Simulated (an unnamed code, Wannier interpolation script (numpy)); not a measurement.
# honeycomb Sn sheet capped with F on both sides: topological class of the filled bands

Do the filled bands of honeycomb Sn sheet capped with F on both sides carry a topological index?

Program: the unnamed code. Level of theory: PBE, plane waves, spinors with spin–orbit coupling. Results are calculated unless marked as measured.

**1. The structure**

The cell holds 4 atoms: 2 Sn and 2 F. Its edges and angles: a = 5.021 Å, b = 5.021 Å, c = 17.420 Å, α = 90.0°, β = 90.0°, γ = 120.0°. own sheet built from covalent radii, 13 A of vacuum; start for a relaxation. Vacuum lies along c.

 

**2. Coarse relaxation**

The built sheet is only a guess, so atoms and in-plane cell are relaxed first, cheaply: no spin–orbit coupling and a coarse mesh. The height of the cell is held.

Input file input.yaml:

```yaml
crystal:
  lattice:
    - [5.020776, 0.0, 0.0]
    - [-2.510388, 4.348119, 0.0]
    - [0.0, 0.0, 17.42]
  atoms:
    - { symbol: Sn, position: [0.33333333, 0.66666667, 0.51435132] }
    - { symbol: Sn, position: [0.66666667, 0.33333333, 0.48564868] }
    - { symbol: F, position: [0.33333333, 0.66666667, 0.62686567] }
    - { symbol: F, position: [0.66666667, 0.33333333, 0.37313433] }
kpoints:
  mp_grid: { grid: [4, 4, 1] }
scf:
  occupations: { method: fermi_dirac, width: 0.05 }
  max_iter: 100
hamiltonian:
  xc: pbe
relax:
  adjacent_minimum: "off"
  f_tol: 0.05
  max_steps: 40
  cell: { fix: [c, alpha, beta] }
```

Launch:

```console
> dft run input.yaml --threads 4 --pin off --max-ram 10240MiB --backend cpu --events-out ev --progress --plain --runs-dir out
```

Numbers of over 12 decimals in the logs are rounded to 6 here.

Output:

```text
Engine: dft, aarch64-unknown-linux-gnu
Pseudopotentials: kind: paw
Pseudopotential: Sn, paw, valence charge 14, recommended cutoff 420 eV (normal), Sn.paw
Pseudopotential: F, paw, valence charge 7, recommended cutoff 420 eV (normal), F.paw
Functional definition: PBE
  parameter kappa = 0.804
  parameter beta = 0.066725
  exchange = pbe_x(kappa = kappa, mu = beta*pi^2/3)
[...]
cell:  # Å, volume = 385.6396 Å³
    - [5.055935, 0.0, 0]
    - [-2.527967, 4.378568, 0]
    - [0, 0, 17.42]
  atoms:
    - { symbol: Sn, position: [0.333333, 0.666667, 0.514514] }
    - { symbol: Sn, position: [0.666667, 0.333333, 0.485486] }
    - { symbol: F, position: [0.333333, 0.666667, 0.627280] }
    - { symbol: F, position: [0.666667, 0.333333, 0.372720] }
[key lines of the parts left out:]
SCF converged after 6 iterations
Free energy (F): -13664.939563 eV
Fermi energy:    -3.774630 eV
P = ⅓ Tr σ = 0.0206 GPa (0.206 kbar)
```

Run time: 3.3 s. Hardware: 4 threads of Arm Neoverse V2, shared host; peak memory 0.56 GiB; 11 s of CPU time.

Step by step:

| step | energy less that of the first step (eV) | largest force component (eV/Å) | pressure (GPa) | volume (Å³) |
| --- | --- | --- | --- | --- |
| 1 | 0.0000 | 0.0956 | 0.16 | 380.29 |
| 2 | 0.0071 | 0.1411 | -0.05 | 384.46 |
| 3 | -0.0010 | 0.0463 | 0.05 | 383.86 |
| 4 | -0.0006 | 0.0157 | 0.01 | 385.64 |
| 5* | -0.0035 | 0.0155 | 0.02 | 385.64 |

Relaxation steps marked * repeat the geometry before them on a plane-wave basis chosen anew for their cell, so energy and pressure can jump there. Relaxation step 2 was tried and not accepted.

Forces are held to the 12 operations that the run works with; a distortion that breaks them can't arise in this run.

| cell as run | before | after | change |
| --- | --- | --- | --- |
| a (Å) | 5.021 | 5.056 | +0.7 % |
| b (Å) | 5.021 | 5.056 | +0.7 % |

**3. Relaxation**

A finer mesh and a tighter force limit carry the relaxation on; a new start also renews the basis for the changed cell.

Input file input.yaml:

```yaml
crystal:
  lattice:
    - [5.0559345682, 0.0, 0.0]
    - [-2.5279672841, 4.3785677759, 0.0]
    - [0.0, 0.0, 17.42]
  atoms:
    - { symbol: Sn, position: [0.3333333333, 0.6666666667, 0.5145136286] }
    - { symbol: Sn, position: [0.6666666667, 0.3333333333, 0.4854863714] }
    - { symbol: F, position: [0.3333333333, 0.6666666667, 0.6272799937] }
    - { symbol: F, position: [0.6666666667, 0.3333333333, 0.3727200063] }
kpoints:
  mp_grid: { grid: [6, 6, 1] }
scf:
  occupations: { method: fermi_dirac, width: 0.05 }
  max_iter: 100
hamiltonian:
  xc: pbe
relax:
  adjacent_minimum: "off"
  f_tol: 0.01
  max_steps: 60
  cell: { fix: [c, alpha, beta] }
```

Output:

```text
[...]
Crystal: 4 atoms, lattice volume = 385.640 Å³
Basis set: ecut = 420 eV, 7613 PW (Γ), exchange–correlation on 72×72×240 points (8 copies of the dense FFT grid, shifted against one another)
Bands: 26, of which v1, the nominal top of the filled ones, is band 21 counted from 1 (20 counted from 0)
Symmetry: 12 space group operations
[...]
k-points: 7 of 36
[...]
--- Relaxed structure (3 steps of the walk, 2 accepted, 1 SCFs on fresh bases) ---
[...]
cell:  # Å, volume = 383.2730 Å³
    - [5.040396, 0, 0]
    - [-2.520198, 4.365111, 0]
    - [0, 0, 17.42]
  atoms:
    - { symbol: Sn, position: [0.333333, 0.666667, 0.514968] }
    - { symbol: Sn, position: [0.666667, 0.333333, 0.485032] }
    - { symbol: F, position: [0.333333, 0.666667, 0.627698] }
    - { symbol: F, position: [0.666667, 0.333333, 0.372302] }
[key lines of the parts left out:]
SCF converged after 6 iterations
Free energy (F): -13664.987903 eV
Fermi energy:    -3.768244 eV
P = ⅓ Tr σ = -0.0204 GPa (-0.204 kbar)
```

Run time: 3.6 s. Hardware: 4 threads; peak memory 0.66 GiB.

Step by step:

| step | energy less that of the first step (eV) | largest force component (eV/Å) | pressure (GPa) | volume (Å³) |
| --- | --- | --- | --- | --- |
| 1 | 0.0000 | 0.0195 | -0.04 | 385.64 |
| 2 | 0.0011 | 0.0683 | -0.07 | 383.18 |
| 3 | -0.0019 | 0.0034 | -0.02 | 383.27 |
| 4* | -0.0009 | 0.0034 | -0.02 | 383.27 |

Relaxation steps marked * repeat the geometry before them on a plane-wave basis chosen anew for their cell, so energy and pressure can jump there. Relaxation step 2 was tried and not accepted.

The run keeps the 12 symmetry operations that it works with, so distortions that break them were not tested.

| cell as run | before | after | change |
| --- | --- | --- | --- |
| a (Å) | 5.056 | 5.040 | -0.3 % |
| b (Å) | 5.056 | 5.040 | -0.3 % |

Final coordinates:

```xyz
4
Lattice="5.0404 0.0000 0.0000 -2.5202 4.3651 0.0000 0.0000 0.0000 17.4200" Properties=species:S:1:pos:R:3
Sn    0.0000    2.9101    8.9707
Sn    2.5202    1.4550    8.4493
F     0.0000    2.9101   10.9345
F     2.5202    1.4550    6.4855
```

**4. SCF on spinors, the unnamed code**

Spin–orbit coupling can change the order of the bands, so the run uses two-component states.

Input file input.yaml:

```yaml
crystal:
  lattice:
    - [5.0403964984, 0.0, 0.0]
    - [-2.5201982492, 4.3651114128, 0.0]
    - [0.0, 0.0, 17.42]
  atoms:
    - { symbol: Sn, position: [0.3333333333, 0.6666666667, 0.5149680962] }
    - { symbol: Sn, position: [0.6666666667, 0.3333333333, 0.4850319038] }
    - { symbol: F, position: [0.3333333333, 0.6666666667, 0.6276980116] }
    - { symbol: F, position: [0.6666666667, 0.3333333333, 0.3723019884] }
kpoints:
  mp_grid: { grid: [5, 5, 1] }
  band_path:
    path:
      - [0.0, 0.0, 0.0]
      - [0.5, 0.0, 0.0]
      - [0.3333333333, 0.3333333333, 0.0]
      - [0.0, 0.0, 0.0]
    npoints: 15
scf:
  occupations: { method: fermi_dirac, width: 0.05 }
  n_extra_bands: 12
  max_iter: 120
hamiltonian:
  xc: pbe
magnetization:
  noncollinear: true
  spin_orbit: true
output:
  write_bands: true
  eigenvalues: true
checkpoint:
  write: ck
basis:
  ecutwfc: "51.4 Ry"
```

Output:

```text
[...]
non-collinear run that drives no moment, with spin-orbit: no starting moment large enough to seed its density (crystal.atoms[].spin), no starting occupations that ask for one, no magnetisation constraint and no magnetic field, so the semilocal B_xc is pinned to zero
Crystal: 4 atoms, lattice volume = 383.273 Å³
Basis set: ecut = 699.332627 eV, 16071 PW (Γ)
[...]
k-point 0: bands = [... 38 lower, -4.6536, -4.6536, -3.9592, -3.9592, -3.5879, -3.5879, -1.8684, -1.8684, ... 8 higher]
  k-point 1: bands = [... 38 lower, -5.8798, -5.8798, -4.1383, -4.1383, -2.6433, -2.6433, -1.5604, -1.5604, ... 8 higher]
  k-point 2: bands = [... 38 lower, -6.5599, -6.5599, -4.5309, -4.5309, -2.5159, -2.5159, -0.8447, -0.8447, ... 8 higher]
  k-point 4: bands = [... 38 lower, -6.6935, -6.6935, -5.1143, -5.1143, -1.1721, -1.1721, -0.3213, -0.3213, ... 8 higher]
[key lines of the parts left out:]
SCF converged after 8 iterations
Magnetization: |M| = 0.0000 μB,  M = (+0.0000, +0.0000, +0.0000) μB
Free energy (F): -13669.291026 eV
Fermi energy:    -3.769525 eV
```

It took 65 s on 4 threads; peak memory 3.3 GiB; 4.3 min of CPU time.

This step gave:

* Fermi energy: -3.770 eV
* gap, the smaller of mesh and path: 0.297 eV

The run, held to time reversal, converged; its Fermi energy lies at -3.77 eV on this program's zero.

**5. Topological invariants**

The run restarts from the converged density, follows the filled states over planes of the zone, and reads parities where the symmetry of the state allows it.

input.yaml, the sections that differ from step 4:

```yaml
kpoints:
  mp_grid: { grid: [5, 5, 1] }
checkpoint:
  read: ck
output:
  topological_invariants: true
# crystal, scf, hamiltonian, magnetization, basis: as in step 4
```

Output:

```text
[...]
Crystal: 4 atoms, lattice volume = 383.273 Å³
Basis set: ecut = 699.332627 eV, 16071 PW (Γ)
Bands: 54, of which v1, the nominal top of the filled ones, is band 42 counted from 1 (41 counted from 0)
Symmetry: 12 space group operations + 12 with time reversal
[...]
k-points: 5 of 25
[...]
--- Topological invariants of the lowest 42 bands, as many as the electrons (of this functional, at the state reached) ---
  two sampled axes: the sheet's index is ν = 1
  bands 42 and 43 are separated throughout the plane, as estimated from the states at the SCF's k-points
  smallest direct gap kept (no minimum is searched for): 0.3653 eV, known to 4.5e-4 eV, at k = (0.0250, 0.9750, 0.0000) in reciprocal vectors
  plane       ν
  k3 = 0      1
[key lines of the parts left out:]
Converged-ψ floor refinement (derivative, response, wavefunction or occupation consumer): ⟨swp⟩=7.2  Hψ=1247  notcnv=0
SCF converged after 2 iterations
Magnetization: |M| = 0.0000 μB,  M = (+0.0000, +0.0000, +0.0000) μB
Free energy (F): -13669.291026 eV
Fermi energy:    -3.769495 eV
```

Wall time 52 s (4 threads); peak memory 2.5 GiB.

Planes of the zone:

| normal | place | result |
| --- | --- | --- |
| b3 | centre | ν = 1 |

Odd-parity filled bands at the time-reversal-invariant points:

| k | odd bands |
| --- | --- |
| (0.0, 0.0, 0.0) | 20 |
| (0.0, 0.5, 0.0) | 22 |
| (0.5, 0.0, 0.0) | 22 |
| (0.5, 0.5, 0.0) | 22 |

The Z₂ index is 1: the filled bands are those of a quantum spin Hall system, with protected edge states across the direct gap.

**6. Summary of results**

```
direct gap between filled and empty bands : open
Z₂ index of the sheet                     : 1
```

In words: The Z₂ index is 1: the filled bands are those of a quantum spin Hall system, with protected edge states across the direct gap. Semilocal functionals can invert narrow gaps falsely.

[Logs and program files are shortened in this print: banners, set-up blocks, solver, clock and traceback lines can be left out without a mark of their own.]

[Logs are printed without paths, hosts, clocks, repeated set-up lines and the standing remarks that a program may print on its own settings, such as how far it seeks lower states.]

[Hosts, paths, dates, database ids (printed as entryN), source tags and the programs' standing remarks are cut or masked in the printed files.]

[Where a cell is said to come from a database of computed structures, the database is the Materials Project.]

[Lattice constants of own cells that a recipe calls measured were typed without a cited source.]
